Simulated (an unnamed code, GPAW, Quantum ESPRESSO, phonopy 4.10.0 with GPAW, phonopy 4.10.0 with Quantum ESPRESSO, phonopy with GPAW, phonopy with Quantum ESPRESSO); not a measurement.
## BiBr3 (Pm-3m): what a setting does to phonons from forces

Aim: how the phonons of BiBr3 (Pm-3m) from displaced cells move with one setting.

Program: Quantum ESPRESSO 7.5. Level of theory: DFT LDA, scalar-relativistic, plane waves, JTH PAW pseudopotentials (first level). Results are calculated unless marked as measured.

The structure was built from a prototype and need not be the compound's stable phase.

## Step 1: Set-up

Symmetry: Pm-3m, No. 221, cubic system. Conventional cell: a = 5.801 Å, b = 5.801 Å, c = 5.801 Å, α = 90.00°, β = 90.00°, γ = 90.00°. Bi has 6 Br at 2.90 Å nearest. Nearest to Br lie 2 Bi at 2.90 Å. Farther neighbours and most contacts between anions are not listed.

## Step 2: A first look

A cheap run with smearing and empty bands tells whether the crystal has a gap, which sets the smearing width and the k meshes later on.

This step: DFT LDA, scalar-relativistic, plane waves, PAW; PAW set soft_1 (unnamed code).

input.yaml reads:

```yaml
crystal:
  lattice:
    - [5.8006, 0.0, 0.0]
    - [0.0, 5.8006, 0.0]
    - [0.0, 0.0, 5.8006]
  atoms:
    - { symbol: Bi, position: [0.0, 0.0, 0.0] }
    - { symbol: Br, position: [0.5, 0.0, 0.0] }
    - { symbol: Br, position: [0.0, 0.5, 0.0] }
    - { symbol: Br, position: [0.0, 0.0, 0.5] }
kpoints:
  mp_grid: { grid: [4, 4, 4] }
hamiltonian:
  xc: lda
  pseudopotentials: { kind: paw, paw: { folder: soft_1 }, xc_functional: pbe }
scf:
  occupations: { method: gaussian, width: 0.1 }
output:
  forces: true
  stress: true
  eigenvalues: true
```

Launch:

```bash
dft run input.yaml --threads 2 --pin off --max-ram 5120MiB --backend cpu --events-out ev --progress --plain --runs-dir out
```

Numbers of over 12 decimals in the logs are rounded to 6 here.

The program printed:

```text
Engine: dft, aarch64-unknown-linux-gnu
Pseudopotentials: kind: paw
Pseudopotential: Bi, paw, valence charge 15, recommended cutoff 420 eV (normal), soft_1/Bi.paw
Pseudopotential: Br, paw, valence charge 7, recommended cutoff 420 eV (normal), soft_1/Br.paw
Functional definition: SPW92
  exchange = slater_x
  correlation = pw_c
Crystal: 4 atoms, lattice volume = 195.173 Å³
Basis set: ecut = 420 eV, 3791 PW (Γ)
Bands: 22, of which v1, the nominal top of the filled ones, is band 18 counted from 1 (17 counted from 0)
Symmetry: 48 space group operations
Space group: Pm-3m (ITA 221), of the structure as read, at distance tolerance 5.8e-5 Å
k-points: 10 of 64
Non-local potential: Bi, projectors of the file, l = 0: 2, l = 1: 2, l = 2: 2, l = 3: 1
Non-local potential: Br, projectors of the file, l = 0: 2, l = 1: 2, l = 2: 2
PAW form: soft (Blöchl's): semilocal exchange-correlation on the pseudo side does not see the compensation charge
[...]
E_smearing   = -0.000000  (= −TS)
  E_closure    = 0.000000  (closes the sum)
  Σ components = -20171.256515   (vs F -20171.256515, Δ=0.00e0)
--- Forces (eV/Å), atoms counted from 1 ---
  atom   1  Bi    -0.00000000    -0.00000000    -0.00000000
  atom   2  Br     0.00000000    -0.00000000     0.00000000
  atom   3  Br     0.00000000     0.00000000     0.00000000
  atom   4  Br     0.00000000    -0.00000000    -0.00000000
  max |Σ_I F_I| component: 1.60e-30 eV/Å
--- Stress (GPa, compression-positive) ---
       -2.544730       0.000000       0.000000
        0.000000      -2.544730       0.000000
        0.000000       0.000000      -2.544730
  P = ⅓ Tr σ = -2.5447 GPa (-25.447 kbar)
--- Band table (eV; the first three rows and the last of 10) ---
  k-point 0: bands = [... 14 lower, -0.9554, -0.9275, -0.9275, -0.9275, 5.0704, 5.2362, 5.2362, 5.2362]
  k-point 1: bands = [... 14 lower, -1.0367, -0.9670, -0.9381, -0.9381, 3.4585, 5.0157, 5.0157, 5.5562]
  k-point 2: bands = [... 14 lower, -1.1469, -1.0055, -0.9358, -0.9358, 1.6136, 4.8769, 4.8769, 6.5225]
  k-point 9: bands = [... 14 lower, -0.4265, -0.4265, -0.4265, -0.1944, 0.5770, 0.5770, 0.5770, 6.4142]
[key lines of the parts left out:]
SCF converged after 7 iterations
Free energy (F): -20171.256515 eV
Fermi energy:    0.184368 eV
```

The job ended after 1.9 s (2 threads of Arm Neoverse V1, shared host; peak memory 0.37 GiB; 3 s of CPU time).

Numbers from this step:

| Item | Value |
| --- | --- |
| pressure | -2.545 GPa |
| volume per atom | 48.79 Å³ |
| gap on the k-mesh | 0.7714 eV |

A gap of 0.77 eV opens on this mesh, so the crystal is taken as an insulator; the start stands at -2.5 GPa.

## Step 3: Relaxing the cell, Quantum ESPRESSO LDA

A level has its own equilibrium cell, which is sought here; levels that aren't relaxed below take the first one's cell. Plane waves with JTH PAW potentials: the basis doesn't move with the atoms and converges with the cutoff.

This step: DFT LDA, scalar-relativistic, plane waves, JTH PAW pseudopotentials (Quantum ESPRESSO 7.5).

relax.py reads:

```python
import os
import numpy as np
from ase.io import read, write
from ase.calculators.espresso import Espresso, EspressoProfile
from ase.constraints import FixSymmetry
from ase.optimize import BFGS
from ase.filters import FrechetCellFilter

def calculator(label):
    return Espresso(profile=EspressoProfile(command='mpirun -n 2 pw.x -nk 2', pseudo_dir=os.path.abspath('pseudo')), directory=label,
                    pseudopotentials={'Bi': 'Bi.upf', 'Br': 'Br.upf'}, kpts=(4, 4, 4),
                    input_data=dict(ecutwfc=54.0, ecutrho=270.0, occupations='smearing', smearing='gaussian', degauss=0.002, conv_thr=1e-10,
                                    mixing_beta=0.7, electron_maxstep=200, tprnfor=True, tstress=True))

atoms = read('POSCAR')
atoms.set_constraint(FixSymmetry(atoms, symprec=1e-3))
atoms.calc = calculator('relax')
opt = BFGS(FrechetCellFilter(atoms), trajectory='relax.traj')
if not opt.run(fmax=0.002, steps=80):
    raise RuntimeError('relaxation not converged')
print('cell', atoms.cell.cellpar().round(4), 'volume per atom', round(atoms.get_volume() / len(atoms), 4))
```

POSCAR reads:

```
Bi Br
 1.0000000000000000
     5.8006000000000002    0.0000000000000000    0.0000000000000000
     0.0000000000000000    5.8006000000000002    0.0000000000000000
     0.0000000000000000    0.0000000000000000    5.8006000000000002
 Bi  Br 
   1   3
Direct
  0.0000000000000000  0.0000000000000000  0.0000000000000000
  0.5000000000000000  0.0000000000000000  0.0000000000000000
  0.0000000000000000  0.5000000000000000  0.0000000000000000
  0.0000000000000000  0.0000000000000000  0.5000000000000000
```

Launch:

```bash
python relax.py
```

The program printed:

```text
[clock times left out]
Step          Energy          fmax
BFGS:    0   -20092.485366        0.805007
BFGS:    1   -20092.511350        0.748616
BFGS:    2   -20092.648074        0.148933
BFGS:    3   -20092.654806        0.020629
BFGS:    4   -20092.654566        0.000483
cell [ 5.5984  5.5984  5.5984 90.     90.     90.    ] volume per atom 43.8666
```

Relaxation path:

| step | energy less that of the first step (eV) | volume (Å³) |
| --- | --- | --- |
| 1 | 0.0000 | 195.17 |
| 2 | -0.0260 | 193.50 |
| 3 | -0.1627 | 172.56 |
| 4 | -0.1694 | 175.87 |
| 5 | -0.1692 | 175.47 |

| conventional cell, symmetrised | before | after | change |
| --- | --- | --- | --- |
| a (Å) | 5.801 | 5.598 | -3.5 % |
| b (Å) | 5.801 | 5.598 | -3.5 % |
| c (Å) | 5.801 | 5.598 | -3.5 % |
| volume (Å³/atom) | 48.79 | 43.87 | -10.1 % |

Final coordinates:

```
CELL_PARAMETERS angstrom
5.59841 0.00000 0.00000
0.00000 5.59841 0.00000
0.00000 0.00000 5.59841
ATOMIC_POSITIONS crystal
Bi 0.00000 0.00000 0.00000
Br 0.50000 0.00000 0.00000
Br 0.00000 0.50000 0.00000
Br 0.00000 0.00000 0.50000
```

Numbers from this step:

* volume per atom: 43.87 Å³

The cutoff is raised for this step, since the stress converges more slowly than the forces and a low one would shrink the cell.

## Step 4: Forces on displaced atoms, Quantum ESPRESSO LDA (own cell)

At the zone centre all cells move alike, so single atoms of the unit cell are moved, by 0.02 Å along the few directions that symmetry leaves unlike. A plane-wave run of another program serves as the yardstick of the series.

forces.py reads:

```python
import os
import numpy as np
from ase.io import read, write
from ase.calculators.espresso import Espresso, EspressoProfile
from glob import glob

def calculator(label):
    return Espresso(profile=EspressoProfile(command='mpirun -n 2 pw.x -nk 2', pseudo_dir=os.path.abspath('pseudo')), directory=label,
                    pseudopotentials={'Bi': 'Bi.upf', 'Br': 'Br.upf'}, kpts=(4, 4, 4),
                    input_data=dict(ecutwfc=40.0, ecutrho=200.0, occupations='smearing', smearing='gaussian', degauss=0.002, conv_thr=1e-10,
                                    mixing_beta=0.7, electron_maxstep=200, tprnfor=True, tstress=False))

forces = []
for name in sorted(glob('POSCAR-*')):
    atoms = read(name, format='vasp')
    atoms.calc = calculator(name.replace('POSCAR', 'disp'))
    forces.append(atoms.get_forces())
    print(name, 'energy', round(atoms.get_potential_energy(), 6), 'eV  largest force', round(float(abs(forces[-1]).max()), 5), 'eV/A', flush=True)
np.save('forces.npy', np.array(forces))
```

POSCAR reads:

```
Bi Br
 1.0000000000000000
     5.5984077999999995    0.0000000000000000    0.0000000000000000
     0.0000000000000000    5.5984077999999995    0.0000000000000000
     0.0000000000000000    0.0000000000000000    5.5984077999999995
 Bi  Br 
   1   3
Direct
  0.0000000000000000  0.0000000000000000  0.0000000000000000
  0.5000000000000000  0.0000000000000000  0.0000000000000000
  0.0000000000000000  0.5000000000000000  0.0000000000000000
  0.0000000000000000  0.0000000000000000  0.5000000000000000
```

displace.py reads:

```python
import phonopy
from phonopy.interface.calculator import read_crystal_structure, write_supercells_with_displacements

cell, info = read_crystal_structure('POSCAR', interface_mode='vasp')
ph = phonopy.Phonopy(cell, supercell_matrix=[1, 1, 1], primitive_matrix='P')
ph.generate_displacements(distance=0.02)
write_supercells_with_displacements('vasp', ph.supercell, ph.supercells_with_displacements)
ph.save('phonopy_disp.yaml')
print(len(ph.supercells_with_displacements), 'displaced supercells of', len(ph.supercell), 'atoms')
```

Launch:

```bash
python displace.py
python forces.py
```

The program printed:

```text
POSCAR-001 energy -20092.629758 eV  largest force 0.03005 eV/A
POSCAR-002 energy -20092.629518 eV  largest force 0.00831 eV/A
```

The largest force components lie between 0.0083 and 0.030 eV/Å. The forces are taken at 40 Ry, well under the cutoff of the relaxation, so they carry a larger basis error.

## Step 5: From forces to phonons, Quantum ESPRESSO LDA (own cell)

Forces over shifts give the constants, symmetry fills in the rest, and the drift of the forces is removed so that the acoustic modes vanish at Γ.

phonons.py reads:

```python
import numpy as np
import phonopy

ph = phonopy.load('phonopy_disp.yaml', produce_fc=False, is_nac=False)
f = np.load('forces.npy')
ph.forces = f - f.mean(axis=1, keepdims=True)
ph.produce_force_constants()
ph.symmetrize_force_constants()
ph.run_qpoints([[0, 0, 0]])
print('THz', np.round(ph.qpoints.frequencies[0], 3))
ph.set_irreps([0, 0, 0], degeneracy_tolerance=0.05)
ph.show_irreps()
```

Launch:

```bash
python phonons.py
```

The program printed:

```text
THz [-1.846 -1.846 -1.846 -1.069 -1.069 -1.069 -0.762 -0.762 -0.762  0.
  0.     0.   ]

-------------------------------
  Irreducible representations
-------------------------------
q-point: [0. 0. 0.]
Point group: m-3m
Point group at q-point: m-3m

Original rotation matrices:

     1         2         3         4         5         6
 --------  --------  --------  --------  --------  --------
  1  0  0  -1  0  0   0 -1  0   0  1  0  -1  0  0   1  0  0
  0  1  0   0 -1  0   1  0  0  -1  0  0   0 -1  0   0  1  0
  0  0  1   0  0 -1   0  0  1   0  0 -1   0  0  1   0  0 -1

     7         8         9        10        11        12
 --------  --------  --------  --------  --------  --------
  0  1  0   0 -1  0   1  0  0  -1  0  0   0 -1  0   0  1  0
 -1  0  0   1  0  0   0 -1  0   0  1  0  -1  0  0   1  0  0
  0  0  1   0  0 -1   0  0 -1   0  0  1   0  0 -1   0  0  1

    13        14        15        16        17        18
 --------  --------  --------  --------  --------  --------
 -1  0  0   1  0  0   0  1  0   0 -1  0   0  0  1   0  0 -1
  0  1  0   0 -1  0   1  0  0  -1  0  0   1  0  0  -1  0  0
  0  0 -1   0  0  1   0  0 -1   0  0  1   0  1  0   0 -1  0

    19        20        21        22        23        24
 --------  --------  --------  --------  --------  --------
  0  0  1   0  0 -1   0  0  1   0  0 -1   0  0  1   0  0 -1
  0 -1  0   0  1  0  -1  0  0   1  0  0   0  1  0   0 -1  0
  1  0  0  -1  0  0   0 -1  0   0  1  0  -1  0  0   1  0  0

    25        26        27        28        29        30
 --------  --------  --------  --------  --------  --------
  0  0 -1   0  0  1   0  0 -1   0  0  1   0  0 -1   0  0  1
  1  0  0  -1  0  0   0 -1  0   0  1  0  -1  0  0   1  0  0
  0 -1  0   0  1  0  -1  0  0   1  0  0   0  1  0   0 -1  0

    31        32        33        34        35        36
 --------  --------  --------  --------  --------  --------
  0  0 -1   0  0  1   0  1  0   0 -1  0   1  0  0  -1  0  0
[...]
37        38        39        40        41        42
 --------  --------  --------  --------  --------  --------
[...]
43        44        45        46        47        48
 --------  --------  --------  --------  --------  --------
[...]
Transformation matrix:

 1.000  0.000  0.000
 0.000  1.000  0.000
 0.000  0.000  1.000

Rotation matrices after transformation matrix:

     E         i        C4        S4       C4^2       sgh
 --------  --------  --------  --------  --------  --------
[...]
C4        S4       C4^2       sgh       C2        sgd
 --------  --------  --------  --------  --------  --------
[...]
C4^2       sgh       C2        sgd       C3        S6
 --------  --------  --------  --------  --------  --------
[...]
C2        sgd       C3        S6        C4        S4
 --------  --------  --------  --------  --------  --------
[...]
C3        S6        C2        sgd       C3        S6
 --------  --------  --------  --------  --------  --------
[...]
C4        S4        C3        S6        C4        S4
 --------  --------  --------  --------  --------  --------
[...]
0  1  0   0 -1  0   0  0  1   0  0 -1   0  0  1   0  0 -1
  1  0  0  -1  0  0   1  0  0  -1  0  0   0 -1  0   0  1  0

    C3        S6        C2        sgd       C3        S6
 --------  --------  --------  --------  --------  --------
  0 -1  0   0  1  0  -1  0  0   1  0  0   0 -1  0   0  1  0
  0  0  1   0  0 -1   0  0  1   0  0 -1   0  0 -1   0  0  1
 -1  0  0   1  0  0   0  1  0   0 -1  0   1  0  0  -1  0  0

    C2        sgd       C3        S6        C4        S4
 --------  --------  --------  --------  --------  --------
 -1  0  0   1  0  0   0  1  0   0 -1  0   1  0  0  -1  0  0
  0  0 -1   0  0  1   0  0 -1   0  0  1   0  0 -1   0  0  1
  0 -1  0   0  1  0  -1  0  0   1  0  0   0  1  0   0 -1  0

Character table:

  1 (  -1.846): T1u
    ( 3,   0.0) ( 3, 180.0) ( 1,   0.0) ( 1, 180.0) ( 1, 180.0) ( 1,   0.0)
    ( 1,   0.0) ( 1, 180.0) ( 1, 180.0) ( 1,   0.0) ( 1, 180.0) ( 1,   0.0)
    ( 1, 180.0) ( 1,   0.0) ( 1, 180.0) ( 1,   0.0) ( 0,   0.0) ( 0,   0.0)
    ( 1, 180.0) ( 1,   0.0) ( 0,   0.0) ( 0,   0.0) ( 1,   0.0) ( 1, 180.0)
    ( 0,   0.0) ( 0,   0.0) ( 1, 180.0) ( 1,   0.0) ( 0,   0.0) ( 0,   0.0)
    ( 1,   0.0) ( 1, 180.0) ( 0,   0.0) ( 0,   0.0) ( 1,   0.0) ( 1, 180.0)
    ( 0,   0.0) ( 0,   0.0) ( 1, 180.0) ( 1,   0.0) ( 0,   0.0) ( 0,   0.0)
    ( 1, 180.0) ( 1,   0.0) ( 0,   0.0) ( 0,   0.0) ( 1,   0.0) ( 1, 180.0)

  4 (  -1.069): T2u
    ( 3,   0.0) ( 3, 180.0) ( 1, 180.0) ( 1,   0.0) ( 1, 180.0) ( 1,   0.0)
    ( 1, 180.0) ( 1,   0.0) ( 1, 180.0) ( 1,   0.0) ( 1,   0.0) ( 1, 180.0)
    ( 1, 180.0) ( 1,   0.0) ( 1,   0.0) ( 1, 180.0) ( 0,   0.0) ( 0,   0.0)
    ( 1,   0.0) ( 1, 180.0) ( 0,   0.0) ( 0,   0.0) ( 1, 180.0) ( 1,   0.0)
    ( 0,   0.0) ( 0,   0.0) ( 1,   0.0) ( 1, 180.0) ( 0,   0.0) ( 0,   0.0)
    ( 1, 180.0) ( 1,   0.0) ( 0,   0.0) ( 0,   0.0) ( 1, 180.0) ( 1,   0.0)
    ( 0,   0.0) ( 0,   0.0) ( 1,   0.0) ( 1, 180.0) ( 0,   0.0) ( 0,   0.0)
    ( 1,   0.0) ( 1, 180.0) ( 0,   0.0) ( 0,   0.0) ( 1, 180.0) ( 1,   0.0)

  7 (  -0.762): T1u
[...]
10 (  -0.000): T1u
    ( 3,   0.0) ( 3, 180.0) ( 1,   0.0) ( 1, 180.0) ( 1, 180.0) ( 1,   0.0)
    ( 1,   0.0) ( 1, 180.0) ( 1, 180.0) ( 1,   0.0) ( 1, 180.0) ( 1,   0.0)
    ( 1, 180.0) ( 1,   0.0) ( 1, 180.0) ( 1,   0.0) ( 0,   0.0) ( 0,   0.0)
    ( 1, 180.0) ( 1,   0.0) ( 0,   0.0) ( 0,   0.0) ( 1,   0.0) ( 1, 180.0)
    ( 0,   0.0) ( 0,   0.0) ( 1, 180.0) ( 1,   0.0) ( 0,   0.0) ( 0,   0.0)
    ( 1,   0.0) ( 1, 180.0) ( 0,   0.0) ( 0,   0.0) ( 1,   0.0) ( 1, 180.0)
    ( 0,   0.0) ( 0,   0.0) ( 1, 180.0) ( 1,   0.0) ( 0,   0.0) ( 0,   0.0)
    ( 1, 180.0) ( 1,   0.0) ( 0,   0.0) ( 0,   0.0) ( 1,   0.0) ( 1, 180.0)
```

Numbers from this step:

```
highest optical zone-centre mode (no LO-TO term) : -25.41 cm⁻¹
lowest optical zone-centre mode                  : -61.57 cm⁻¹
```

No LO-TO term; unit eigenvectors of the mass-weighted matrix. The modes at Γ (shares of kinetic energy by element, %) (negative means imaginary):

| mode | frequency (cm⁻¹) | symmetry | Bi % | Br % |
| --- | --- | --- | --- | --- |
| 1 | -61.6 | T1u | 51 | 49 |
| 2 | -61.6 | T1u | 51 | 49 |
| 3 | -61.6 | T1u | 51 | 49 |
| 4 | -35.7 | T2u | 0 | 100 |
| 5 | -35.7 | T2u | 0 | 100 |
| 6 | -35.7 | T2u | 0 | 100 |
| 7 | -25.4 | T1u | 2 | 98 |
| 8 | -25.4 | T1u | 2 | 98 |
| 9 | -25.4 | T1u | 2 | 98 |
| 10 | 0.0 | T1u | 47 | 53 |
| 11 | 0.0 | T1u | 47 | 53 |
| 12 | 0.0 | T1u | 47 | 53 |

Displacements in mode 1 (-61.6 cm⁻¹), the largest set to 1:
```
Bi1  0.00 -0.01  0.94
Br2  0.00  0.01 -1.00
Br3  0.00  0.00 -1.00
Br4  0.00  0.01 -0.47
```

Displacements in mode 7 (-25.4 cm⁻¹), the largest set to 1:
```
Bi1  0.00  0.02 -0.10
Br2  0.00  0.08 -0.36
Br3  0.00 -0.23 -0.36
Br4  0.00  0.08  1.00
```

The lowest optical mode at Γ is imaginary, 62i cm⁻¹.

## Step 6: Displaced cells, shift 0.02 Å

A small shift can drown in the noise of the forces and a large one picks up anharmonic terms, so the shift is scanned. Atomic orbitals (szp(dzp)) on a grid make a smaller and less complete basis than plane waves.

This step: DFT LDA, scalar-relativistic, numerical atomic orbitals (szp(dzp)), GPAW PAW setups (GPAW 26.7.0).

forces.py reads:

```python
import os
import numpy as np
from ase.io import read, write
from gpaw import GPAW, FermiDirac
from glob import glob
from ase.parallel import parprint, world

def calculator(label):
    return GPAW(mode='lcao', basis='szp(dzp)', h=0.14, xc='LDA', kpts={'size': (4, 4, 4), 'gamma': True},
                occupations=FermiDirac(0.01), convergence={'density': 1e-7}, maxiter=200, txt=label + '.txt')

forces = []
for name in sorted(glob('POSCAR-*')):
    atoms = read(name, format='vasp')
    atoms.calc = calculator(name.replace('POSCAR', 'disp'))
    forces.append(atoms.get_forces())
    parprint(name, 'energy', round(atoms.get_potential_energy(), 6), 'eV  largest force', round(float(abs(forces[-1]).max()), 5), 'eV/A', flush=True)
if world.rank == 0:
    np.save('forces.npy', np.array(forces))
```

POSCAR is that of step 4.

displace.py is that of step 4.

Launch:

```bash
python displace.py
mpirun -n 2 gpaw python forces.py
```

The program printed:

```text
POSCAR-001 energy -10.50804 eV  largest force 0.04406 eV/A
POSCAR-002 energy -10.507966 eV  largest force 0.03118 eV/A
```

The largest force components lie between 0.031 and 0.044 eV/Å.

## Step 7: From forces to phonons, shift 0.02 Å

phonons.py is that of step 5.

Launch:

```bash
python phonons.py
```

The program printed:

```text
THz [-2.268 -2.268 -2.268 -1.21  -1.21  -1.21  -0.    -0.     0.     2.869
  2.869  2.869]

-------------------------------
  Irreducible representations
-------------------------------
q-point: [0. 0. 0.]
Point group: m-3m
Point group at q-point: m-3m

Original rotation matrices:

     1         2         3         4         5         6
 --------  --------  --------  --------  --------  --------
  1  0  0  -1  0  0   0 -1  0   0  1  0  -1  0  0   1  0  0
  0  1  0   0 -1  0   1  0  0  -1  0  0   0 -1  0   0  1  0
  0  0  1   0  0 -1   0  0  1   0  0 -1   0  0  1   0  0 -1

     7         8         9        10        11        12
 --------  --------  --------  --------  --------  --------
[...]
13        14        15        16        17        18
 --------  --------  --------  --------  --------  --------
[...]
37        38        39        40        41        42
[...]
43        44        45        46        47        48
[...]
Transformation matrix:

 1.000  0.000  0.000
 0.000  1.000  0.000
 0.000  0.000  1.000
[...]
C4^2       sgh       C2        sgd       C3        S6
[...]
C2        sgd       C3        S6        C4        S4
[...]
C3        S6        C2        sgd       C3        S6
[...]
C4        S4        C3        S6        C4        S4
[...]
C3        S6        C2        sgd       C3        S6
 --------  --------  --------  --------  --------  --------
[...]
C2        sgd       C3        S6        C4        S4
 --------  --------  --------  --------  --------  --------
[...]
0  0 -1   0  0  1   0  0 -1   0  0  1   0  0 -1   0  0  1
  0 -1  0   0  1  0  -1  0  0   1  0  0   0  1  0   0 -1  0

Character table:

  1 (  -2.268): T1u
    ( 3,   0.0) ( 3, 180.0) ( 1,   0.0) ( 1, 180.0) ( 1, 180.0) ( 1,   0.0)
    ( 1,   0.0) ( 1, 180.0) ( 1, 180.0) ( 1,   0.0) ( 1, 180.0) ( 1,   0.0)
    ( 1, 180.0) ( 1,   0.0) ( 1, 180.0) ( 1,   0.0) ( 0,   0.0) ( 0,   0.0)
[...]
4 (  -1.210): T2u
[...]
7 (  -0.000): T1u
[...]
10 (   2.869): T1u
[...]
( 0,   0.0) ( 0,   0.0) ( 1, 180.0) ( 1,   0.0) ( 0,   0.0) ( 0,   0.0)
    ( 1, 180.0) ( 1,   0.0) ( 0,   0.0) ( 0,   0.0) ( 1,   0.0) ( 1, 180.0)
```

The highest optical mode goes from 25i cm⁻¹ in the first run to 96 cm⁻¹ in the same cell.

(Part 1 of 3 ends here.)

[Host names and launcher messages were left out of these logs when they were recorded.]

[Logs are printed without paths, hosts, clocks, repeated set-up lines and the standing remarks that a program may print on its own settings, such as how far it seeks lower states.]

[Hosts, paths, dates, database ids (printed as entryN), source tags and the programs' standing remarks are cut or masked in the printed files.]
